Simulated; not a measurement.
# Simulated STM of Ir(111)-(√3×√3)R30°-Pb surface alloy, part 2 of 3

Wanted: filled- and empty-state images of Ir(111)-(√3×√3)R30°-Pb surface alloy.

Plane-wave DFT, PBE, built-in PAW (the session's first sound run).

So far, work function, upper face (eV): step 2 (relaxation) 3.89.

**3. Images and spectra**

This step: plane-wave DFT, PBE, built-in PAW; Tersoff-Hamann images.

In the Tersoff-Hamann model the current follows the density of the states between the Fermi level and the bias, at the tip's place. That density is a faint tail, so the mesh is dense, empty bands are added and converged tightly, and narrow windows give the spectrum.

input.yaml

```yaml
crystal:
  lattice:
    - [4.7030203061, 0.0, 0.0]
    - [2.3515101531, 4.0729350596, 0.0]
    - [0.0, 0.0, 24.0310751011]
  atoms:
    - { symbol: Ir, position: [0.0, 0.0, 0.3537086861] }
    - { symbol: Ir, position: [0.3333333333, 0.3333333333, 0.3537086861] }
    - { symbol: Ir, position: [0.6666666667, 0.6666666667, 0.3537086861] }
    - { symbol: Ir, position: [1.7e-09, 0.6666666667, 0.4459652757] }
    - { symbol: Ir, position: [0.3333333317, 1.7e-09, 0.4459652757] }
    - { symbol: Ir, position: [0.6666666667, 0.3333333317, 0.4459652757] }
    - { symbol: Ir, position: [-0.0034776328, 0.3368109661, 0.538239221] }
    - { symbol: Ir, position: [0.3368109661, 0.6666666667, 0.538239221] }
    - { symbol: Ir, position: [0.6666666667, -0.0034776328, 0.538239221] }
    - { symbol: Ir, position: [0.0, 0.0, 0.6288086029] }
    - { symbol: Ir, position: [0.3333333333, 0.3333333333, 0.6288086029] }
    - { symbol: Pb, position: [0.6666666667, 0.6666666667, 0.6852410421] }
kpoints:
  mp_grid: { grid: [18, 18, 1] }
hamiltonian:
  xc: pbe
scf:
  occupations: { method: fermi_dirac, width: 0.05 }
  convergence: { dr2_threshold: 1.0e-09 }
  n_extra_bands: 25
efield:
  axis: 3
  dipole_correction: true
  ramp_position: 0.97
  ramp_width: 0.06
output:
  band_densities:
    - { e_range: [-0.05, 0] }
    - { e_range: [-0.4, 0] }
    - { e_range: [-1.2, 0] }
    - { e_range: [0, 0.05] }
    - { e_range: [0, 0.4] }
    - { e_range: [0, 1.2] }
    - { e_range: [-2.0, -1.8] }
    - { e_range: [-1.8, -1.6] }
    - { e_range: [-1.6, -1.4] }
    - { e_range: [-1.4, -1.2] }
    - { e_range: [-1.2, -1.0] }
    - { e_range: [-1.0, -0.8] }
    - { e_range: [-0.8, -0.6] }
    - { e_range: [-0.6, -0.4] }
    - { e_range: [-0.4, -0.2] }
    - { e_range: [-0.2, 0.0] }
    - { e_range: [0.0, 0.2] }
    - { e_range: [0.2, 0.4] }
    - { e_range: [0.4, 0.6] }
    - { e_range: [0.6, 0.8] }
    - { e_range: [0.8, 1.0] }
    - { e_range: [1.0, 1.2] }
    - { e_range: [1.2, 1.4] }
    - { e_range: [1.4, 1.6] }
    - { e_range: [1.6, 1.8] }
    - { e_range: [1.8, 2.0] }
  band_residual_tolerance: 0.0001
  dos: { projected: true, e_range: [-5, 4] }
  write_potential: true
  write_density: true
  volumetric_format: npy
```

On the command line:

```bash
$ dft run input.yaml --threads 4 --pin off --max-ram 6144MiB --backend cpu --events-out ev --progress --plain --runs-dir out
```

Numbers of over 12 decimals in the logs are rounded to 6 here.

The program printed:

```text
[...]
Crystal: 12 atoms, lattice volume = 460.318 Å³
Basis set: ecut = 420 eV, 8967 PW (Γ)
Bands: 126, of which v1, the nominal top of the filled ones, is band 101 counted from 1 (100 counted from 0)
Symmetry: 6 space group operations
[...]
k-points: 37 of 324 (time reversal used)
[...]
SCF iter   1: F=—  HF=-143190.103796 eV  |F-HF|=—  |Δ(HF+E_count)|=         —  Δρ=7.14e-3  dr2=3.13e0  ethr=1.77e-3  p=0.184 e·Å  D=7.25e-2 V/Å  ΔV_dip=-1.74 eV  dr2_dipole=1.55e0  V_vac-E_F(+/−)=3.59/5.33 eV  ⟨swp⟩=7.8  Hψ=20608  notcnv=0  defer=105
[...]
SCF iter  11: F=-143190.069669 eV  HF=-143190.069669 eV  |F-HF|=2.62e-10  |Δ(HF+E_count)|=   2.30e-9  Δρ=1.94e-7  dr2=3.56e-10  ethr=1.00e-12  p=0.170 e·Å  D=6.67e-2 V/Å  ΔV_dip=-1.60 eV  dr2_dipole=3.55e-13  V_vac-E_F(+/−)=3.89/5.50 eV  ⟨swp⟩=17.9  Hψ=18250  notcnv=0
SCF 1 converged in 11 iterations: F = -143190.069669 eV  dr2 = 3.56e-10
[...]
NSCF: frozen V_eff on 7 k-points
efield: sawtooth ramp at fractional position 0.9700 (kept from the solve that this one continues, or follows in the run), width 0.0600; the density the first Hamiltonian is built on has a dipole p = 0.170 e·Å; the dipole correction subtracts the counter field D = 6.67e-2 V/Å, which shifts the + side's vacuum level by -1.60 eV against the − side's; the planar-averaged density in the ramp window peaks in size at 3.4e-7 e/Å³
[...]
SCF converged after 11 iterations
Free energy (F): -143190.069669 eV
[...]
Internal energy: -143189.963944 eV  (E = F + TS)
E sigma→0 (E₀):  -143190.016807 eV
Entropy (-TS):   -0.105726 eV (-8.810 meV/atom)
Fermi energy:    6.535473 eV
Dipole field:    D = 0.066744 V/Å  (p = 0.169787 e·Å, saw-weighted, corrected)
Work function:   Φ+ = 3.8922 eV   Φ− = 5.4961 eV
[...]
--- Band table (eV; the first three rows and the last of 37) ---
  k-point 0: bands = [... 97 lower, 6.1798, 6.1798, 6.2709, 6.4199, 6.6306, 6.9185, 6.9596, 6.9596, ... 21 higher]
  k-point 1: bands = [... 97 lower, 6.0271, 6.1851, 6.3025, 6.4006, 6.6090, 6.9036, 6.9371, 6.9746, ... 21 higher]
  k-point 2: bands = [... 97 lower, 5.7521, 6.1865, 6.3532, 6.4108, 6.6019, 6.8868, 6.9707, 6.9935, ... 21 higher]
  k-point 36: bands = [... 97 lower, 6.2422, 6.2422, 6.2863, 6.4284, 6.4616, 6.4616, 6.6507, 6.7747, ... 21 higher]
--- Band densities, each state counted as filled ---
  window                                       electrons  max residual (eV)  cut levels
  e_range: [-0.05, 0]                           0.555556             3.2e-6           0
  e_range: [-0.4, 0]                            5.858025             3.2e-6           0
  e_range: [-1.2, 0]                           16.771605             3.2e-6           0
  e_range: [0, 0.05]                            0.703704             5.7e-6           0
  e_range: [0, 0.4]                             5.765432             3.7e-5           0
  e_range: [0, 1.2]                            17.154321             3.7e-5           0
  e_range: [-2, -1.8]                           2.629630             2.0e-6           0
  e_range: [-1.8, -1.6]                         2.666667             2.2e-6           0
  e_range: [-1.6, -1.4]                         2.598765             2.2e-6           0
  e_range: [-1.4, -1.2]                         2.203704             1.9e-6           0
  e_range: [-1.2, -1]                           3.030864             2.1e-6           0
  e_range: [-1, -0.8]                           3.191358             2.4e-6           0
  e_range: [-0.8, -0.6]                         2.555556             2.2e-6           0
  e_range: [-0.6, -0.4]                         2.135802             2.1e-6           0
  e_range: [-0.4, -0.2]                         3.314815             2.5e-6           0
  e_range: [-0.2, 0]                            2.543210             3.2e-6           0
  e_range: [0, 0.2]                             2.814815             3.4e-5           0
  e_range: [0.2, 0.4]                           2.950617             3.7e-5           0
  e_range: [0.4, 0.6]                           3.685185             3.2e-5           0
  e_range: [0.6, 0.8]                           2.611111             1.7e-5           0
  e_range: [0.8, 1]                             2.666667             1.8e-5           0
  e_range: [1, 1.2]                             2.425926             2.4e-5           0
  e_range: [1.2, 1.4]                           1.808642             2.3e-5           0
  e_range: [1.4, 1.6]                           1.240741             1.6e-5           0
  e_range: [1.6, 1.8]                           0.765432             1.4e-5           0
  e_range: [1.8, 2]                             1.111111             3.1e-5           0
```

The job ended after 66 s (4 threads of Intel Xeon Platinum 8488C (Sapphire Rapids), shared host; peak memory 2.9 GiB; 4.3 min of CPU time).

In the SCF lines HF is the Harris–Foulkes energy and dr2 the Hartree energy of the density residual, in eV; the loop may stop once dr2 is under the threshold and the program's other checks hold. Hψ counts applications of the Hamiltonian.

Numbers from this step:

```yaml
energy_at_zero_smearing: -143190.0168 eV
work_function_upper_face: 3.892 eV
work_function_lower_face: 5.496 eV
dipole_along_the_normal: 0.1698 e·Å
decay_constant_at_minus_0p05_v: 1.202 Å⁻¹
decay_constant_at_minus_0p4_v: 1.204 Å⁻¹
decay_constant_at_minus_1p2_v: 1.225 Å⁻¹
decay_constant_at_plus_0p05_v: 1.192 Å⁻¹
decay_constant_at_plus_0p4_v: 1.117 Å⁻¹
decay_constant_at_plus_1p2_v: 0.9828 Å⁻¹
step_between_the_vacuum_levels: -1.604 eV
```

Tip height over the top atom over a1 and a2. Constant current at the density 1.990e-04 e/Å^3, sample bias +0.4 V.

Ten even steps from '0' (2.05 Å) to '9' (2.95 Å):
```
0001345677654310
0001356788876431
1001346789987653
2000246789998764
3100135789999875
4200024689999986
5310013578999987
5310001357888887
5320000235677776
4310000013456665
3210000001234544
2100000000012333
1000000000000111
0000011211000000
0000123333210000
0001234555432100
```
Columns: a1 from 0 to 0.938; rows upwards: a2 from 0 to 0.938.

Tip height over the top atom over a1 and a2. Constant current at the density 3.320e-04 e/Å^3, sample bias -0.4 V.

Ten even steps from '0' (1.75 Å) to '9' (2.99 Å):
```
0002456777765420
0002467888887642
2002467899998764
3101357899999875
4200246899999986
5310135789999987
6420024678999987
6421012467899987
6431001346788887
5421000124567776
4321000012345665
3210000000123444
2100011110001222
0000122322100000
0001234444321000
0002345666543200
```
Columns: a1 from 0 to 0.938; rows upwards: a2 from 0 to 0.938.

Tip height over the top atom over a1 and a2. Constant current at the density 9.610e-06 e/Å^3, sample bias -0.4 V.

Values in Å, 16 rows by 16 columns:
```
3.58 3.58 3.66 3.78 3.90 4.01 4.08 4.14 4.16 4.16 4.14 4.08 4.01 3.90 3.78 3.66
3.67 3.61 3.67 3.78 3.92 4.03 4.12 4.19 4.23 4.24 4.23 4.19 4.12 4.03 3.92 3.78
3.77 3.67 3.67 3.77 3.90 4.03 4.13 4.21 4.26 4.29 4.29 4.26 4.21 4.13 4.03 3.90
3.87 3.75 3.69 3.75 3.87 4.01 4.12 4.21 4.28 4.32 4.33 4.32 4.28 4.21 4.12 4.01
3.96 3.82 3.73 3.73 3.82 3.96 4.08 4.19 4.26 4.32 4.34 4.34 4.32 4.26 4.19 4.08
4.02 3.89 3.76 3.71 3.76 3.89 4.02 4.14 4.23 4.29 4.33 4.34 4.33 4.29 4.23 4.14
4.06 3.93 3.80 3.70 3.70 3.80 3.93 4.06 4.16 4.24 4.29 4.32 4.32 4.29 4.24 4.16
4.07 3.95 3.82 3.70 3.65 3.70 3.82 3.95 4.07 4.16 4.23 4.26 4.28 4.26 4.23 4.16
4.06 3.95 3.83 3.70 3.61 3.61 3.70 3.83 3.95 4.06 4.14 4.19 4.21 4.21 4.19 4.14
4.02 3.93 3.82 3.70 3.60 3.56 3.60 3.70 3.82 3.93 4.02 4.08 4.12 4.13 4.12 4.08
3.96 3.89 3.80 3.70 3.61 3.56 3.56 3.61 3.70 3.80 3.89 3.96 4.01 4.03 4.03 4.01
3.87 3.82 3.76 3.70 3.65 3.61 3.60 3.61 3.65 3.70 3.76 3.82 3.87 3.90 3.92 3.90
3.77 3.75 3.73 3.71 3.70 3.70 3.70 3.70 3.70 3.70 3.71 3.73 3.75 3.77 3.78 3.78
3.67 3.67 3.69 3.73 3.76 3.80 3.82 3.83 3.82 3.80 3.76 3.73 3.69 3.67 3.67 3.66
3.58 3.61 3.67 3.75 3.82 3.89 3.93 3.95 3.95 3.93 3.89 3.82 3.75 3.67 3.61 3.58
3.55 3.58 3.67 3.77 3.87 3.96 4.02 4.06 4.07 4.06 4.02 3.96 3.87 3.77 3.67 3.58
```
Columns: a1 from 0 to 0.938; rows upwards: a2 from 0 to 0.938.

Tip height over the top atom over a1 and a2. Constant current at the density 2.181e-05 e/Å^3, sample bias -1.2 V.

Values in Å, 16 rows by 16 columns:
```
3.60 3.60 3.68 3.79 3.91 4.01 4.08 4.13 4.16 4.16 4.13 4.08 4.01 3.91 3.79 3.68
3.68 3.63 3.68 3.79 3.92 4.03 4.12 4.18 4.22 4.23 4.22 4.18 4.12 4.03 3.92 3.79
3.78 3.69 3.69 3.78 3.91 4.03 4.13 4.21 4.26 4.28 4.28 4.26 4.21 4.13 4.03 3.91
3.88 3.76 3.71 3.76 3.88 4.01 4.12 4.21 4.27 4.31 4.32 4.31 4.27 4.21 4.12 4.01
3.96 3.83 3.74 3.74 3.83 3.96 4.08 4.18 4.26 4.31 4.33 4.33 4.31 4.26 4.18 4.08
4.02 3.89 3.77 3.72 3.77 3.89 4.02 4.13 4.22 4.28 4.32 4.33 4.32 4.28 4.22 4.13
4.05 3.93 3.81 3.71 3.71 3.81 3.93 4.06 4.16 4.23 4.28 4.31 4.31 4.28 4.23 4.16
4.07 3.96 3.83 3.71 3.66 3.71 3.83 3.96 4.07 4.16 4.22 4.26 4.27 4.26 4.22 4.16
4.06 3.96 3.84 3.71 3.63 3.63 3.71 3.84 3.96 4.05 4.13 4.18 4.21 4.21 4.18 4.13
4.02 3.93 3.83 3.71 3.62 3.58 3.62 3.71 3.83 3.93 4.02 4.08 4.12 4.13 4.12 4.08
3.96 3.89 3.81 3.71 3.63 3.58 3.58 3.63 3.71 3.81 3.89 3.96 4.01 4.03 4.03 4.01
3.88 3.83 3.77 3.71 3.66 3.63 3.62 3.63 3.66 3.71 3.77 3.83 3.88 3.91 3.92 3.91
3.78 3.76 3.74 3.72 3.71 3.71 3.71 3.71 3.71 3.71 3.72 3.74 3.76 3.78 3.79 3.79
3.68 3.69 3.71 3.74 3.77 3.81 3.83 3.84 3.83 3.81 3.77 3.74 3.71 3.69 3.68 3.68
3.60 3.63 3.69 3.76 3.83 3.89 3.93 3.96 3.96 3.93 3.89 3.83 3.76 3.69 3.63 3.60
3.57 3.60 3.68 3.78 3.88 3.96 4.02 4.05 4.07 4.06 4.02 3.96 3.88 3.78 3.68 3.60
```
Columns: a1 from 0 to 0.938; rows upwards: a2 from 0 to 0.938.

Density over a1 and a2. Constant height 4 Å over the top atom, sample bias -0.4 V.

Ten even steps from '_' (0.38 × 1e-5 e/Å³) to '@' (2.35 × 1e-5 e/Å³):
```
______....--====++++====--....__
______..::--==++**##**++==--::..
..____....--==**##%%%%##**==--..
..______..--==**%%@@@@@@%%**==--
::..____..::==++##@@@@@@@@##++==
--..______..--==**%%@@@@@@%%**==
--::..____..::--++##%%@@@@%%##++
--::..______..::--++**##%%##**++
--::..________..::--==++****++==
--::..__________..::--==========
::....____________....::--------
....__________________......::..
..________________________......
__________..........____________
________....::::::::....________
______....::----------::....____
```
Columns: a1 from 0 to 0.938; rows upwards: a2 from 0 to 0.938.

Local density of states 4 A over the top atom against energy, zero at the Fermi level; values in e/(Å³ eV):

| energy (eV) | mean over the cell | over Pb (atom 12) | over Ir (atom 10) |
| --- | --- | --- | --- |
| -1.90 | 5.4e-6 | 8.2e-6 | 4.1e-6 |
| -1.70 | 8.7e-6 | 1.9e-5 | 4.6e-6 |
| -1.50 | 7.8e-6 | 1.0e-5 | 6.8e-6 |
| -1.30 | 3.3e-6 | 6.1e-6 | 2.1e-6 |
| -1.10 | 1.1e-5 | 2.7e-5 | 4.8e-6 |
| -0.90 | 2.5e-5 | 6.3e-5 | 9.4e-6 |
| -0.70 | 1.5e-5 | 3.7e-5 | 6.6e-6 |
| -0.50 | 9.3e-6 | 2.1e-5 | 4.6e-6 |
| -0.30 | 3.0e-5 | 7.9e-5 | 1.0e-5 |
| -0.10 | 1.8e-5 | 4.0e-5 | 8.8e-6 |
| -0.03 | 1.0e-5 | 2.1e-5 | 5.9e-6 |
| 0.03 | 1.4e-5 | 2.0e-5 | 1.1e-5 |
| 0.10 | 2.5e-5 | 5.1e-5 | 1.5e-5 |
| 0.30 | 1.0e-5 | 2.2e-5 | 5.6e-6 |
| 0.50 | 2.6e-5 | 6.1e-5 | 1.3e-5 |
| 0.70 | 1.7e-5 | 3.4e-5 | 9.7e-6 |
| 0.90 | 3.7e-5 | 6.4e-5 | 2.6e-5 |
| 1.10 | 8.7e-5 | 1.5e-4 | 5.8e-5 |
| 1.30 | 1.1e-4 | 2.0e-4 | 7.5e-5 |
| 1.50 | 1.1e-4 | 1.9e-4 | 6.7e-5 |
| 1.70 | 3.0e-4 | 3.8e-4 | 2.6e-4 |
| 1.90 | 0.00110 | 0.00130 | 0.00100 |

States from 0 to 1.2 eV. Table of planar mean of the window's density by height over the top atom:

| height over the top atom (Å) | planar mean of the window's density (e/Å³) |
| --- | --- |
| 1.50 | 0.00530 |
| 1.75 | 0.00338 |
| 2.00 | 0.00210 |
| 2.25 | 0.00129 |
| 2.50 | 7.9e-4 |
| 2.75 | 4.8e-4 |
| 3.00 | 2.9e-4 |
| 3.25 | 1.8e-4 |
| 3.50 | 1.1e-4 |
| 3.75 | 6.6e-5 |
| 4.00 | 4.1e-5 |
| 4.25 | 2.5e-5 |
| 4.50 | 1.5e-5 |
| 4.75 | 9.3e-6 |
| 5.00 | 5.7e-6 |
| 5.25 | 3.5e-6 |
| 5.50 | 2.2e-6 |
| 5.75 | 1.3e-6 |
| 6.00 | 8.3e-7 |
| 6.25 | 5.2e-7 |
| 6.50 | 3.2e-7 |

Projected DOS per atom over height of the atomic layer and energy from the Fermi level. Layers: Ir3 Ir3 Ir3 Ir2 Pb from below.

Values in states/eV, 22 rows by 5 columns, each cell a mean:
```
0.19 0.24 0.21 0.24 0.62
0.19 0.21 0.21 0.27 0.67
0.23 0.22 0.22 0.20 0.53
0.26 0.26 0.25 0.21 0.63
0.24 0.20 0.29 0.32 1.19
0.37 0.22 0.33 0.24 0.72
0.72 0.72 0.82 0.56 0.82
1.04 1.36 1.19 0.87 0.40
1.45 1.43 1.28 1.52 0.42
1.25 1.12 0.97 1.15 0.49
1.37 0.96 1.23 1.45 0.61
1.25 0.87 0.87 1.76 0.52
1.59 1.07 0.98 1.00 0.47
1.32 0.73 1.14 0.87 0.55
1.28 0.87 1.30 1.54 0.69
1.26 0.77 0.80 1.40 0.69
2.00 1.21 1.21 2.15 0.63
1.99 1.37 1.45 1.57 0.30
1.62 1.57 1.24 2.10 0.40
1.07 1.17 1.06 1.34 0.27
0.85 1.15 1.35 1.31 0.27
1.04 1.16 1.48 1.59 0.28
```
Columns: height of the atomic layer (Å) from 8.5 to 16.5 (not evenly spaced); rows upwards: energy from the Fermi level (eV) from -4.97 to 3.92.

Band density in the ca plane at fractional y = 0.667, with atoms of Ir and Pb within 0.2 Å of it.

Ten steps, logarithmic in the rise over the least value, from '0' (0.00 × 1e-2 Å⁻³) to '9' (2.03 × 1e-2 Å⁻³), each cell a mean:
```
23322368986311222222333333221000000000000000
68753358986212233222233223322100000000000000
89976335653112223222221232332100000000000000
89998412221011222222210343232100000000000000
88998412321012333222210343332100000000000000
57996313432136655432221123332100000000000000
35664213332257887643322223321100000000000000
22221112221378888643332222211000000000000000
33321124431378886433332221110000000000000000
44432257874256775321223221100000000000000000
34432369986324553112233322110000000000000000
22221368986312332112343332110000000000000000
```
Columns run along c (16.0 Å, from fractional 0.32 to 0.99 of the cell), rows up along a (4.7 Å). Atoms in or near the plane, at fractional coordinates: Ir at (0.35, 0.67), Ir at (0.45, 0.00), Ir at (0.54, 0.34), Pb at (0.69, 0.67).

Band density in the ca plane at fractional y = 0.667, with atoms of Ir and Pb within 0.2 Å of it.

Ten steps, logarithmic in the rise over the least value, from '0' (0.00 Å⁻³) to '9' (0.17 Å⁻³), each cell a mean:
```
33332589997422333223344333332100000000000000
67754468887323343322333334543210000000000000
89987434554223333322221344554310000000000000
99998512222112223222221444454321000000000000
89998412332123333322221444554321000000000000
77886323332257766532332234554210000000000000
45553223332369998643333234432110000000000000
33322123321479998643333222221100000000000000
33332134431489997533333322110000000000000000
34432357764368887422233322110000000000000000
34433479987334554223344332110000000000000000
33322478997422332123444332211000000000000000
```
Columns run along c (16.0 Å, from fractional 0.32 to 0.99 of the cell), rows up along a (4.7 Å). Atoms in or near the plane, at fractional coordinates: Ir at (0.35, 0.67), Ir at (0.45, 0.00), Ir at (0.54, 0.34), Pb at (0.69, 0.67).

Band density in the ca plane at fractional y = 0.667, with atoms of Ir and Pb within 0.2 Å of it.

Values in Å⁻³, 7 rows by 16 columns, each cell a mean:
```
0.07 0.04 0.15 0.27 0.03 0.03 0.01 0.02 0.02 0.03 0.01 0.00 0.00 0.00 0.00 0.00
0.35 0.22 0.03 0.06 0.02 0.02 0.01 0.01 0.02 0.04 0.03 0.00 0.00 0.00 0.00 0.00
0.35 0.33 0.01 0.01 0.01 0.02 0.01 0.01 0.02 0.04 0.03 0.00 0.00 0.00 0.00 0.00
0.12 0.12 0.02 0.02 0.13 0.24 0.05 0.02 0.01 0.04 0.02 0.00 0.00 0.00 0.00 0.00
0.03 0.02 0.01 0.01 0.16 0.34 0.06 0.02 0.02 0.01 0.00 0.00 0.00 0.00 0.00 0.00
0.04 0.02 0.10 0.07 0.11 0.26 0.03 0.02 0.02 0.01 0.00 0.00 0.00 0.00 0.00 0.00
0.03 0.02 0.23 0.24 0.02 0.03 0.01 0.03 0.02 0.01 0.00 0.00 0.00 0.00 0.00 0.00
```
Columns run along c (16.0 Å, from fractional 0.32 to 0.99 of the cell), rows up along a (4.7 Å). Atoms in or near the plane, at fractional coordinates: Ir at (0.35, 0.67), Ir at (0.45, 0.00), Ir at (0.54, 0.34), Pb at (0.69, 0.67).

By hand: a state at energy E under a flat barrier decays with κ = 0.512 √(barrier in eV) Å⁻¹. For the window at +0.05 V the mean barrier is 3.89 − (+0.03) = 3.87 eV, so κ = 1.01 Å⁻¹ for states at the zone centre; the fit gives 1.19 Å⁻¹. It is larger, as for states with momentum along the surface, which decay faster.

Over the biases and setpoints the corrugation runs from 0.22 to 1.3 Å.

(Part 2 of 3 ends here.)

[Logs are printed without paths, hosts, clocks, repeated set-up lines and the standing remarks that a program may print on its own settings, such as how far it seeks lower states.]

[Hosts, paths, dates, database ids (printed as entryN), source tags and the programs' standing remarks are cut or masked in the printed files.]
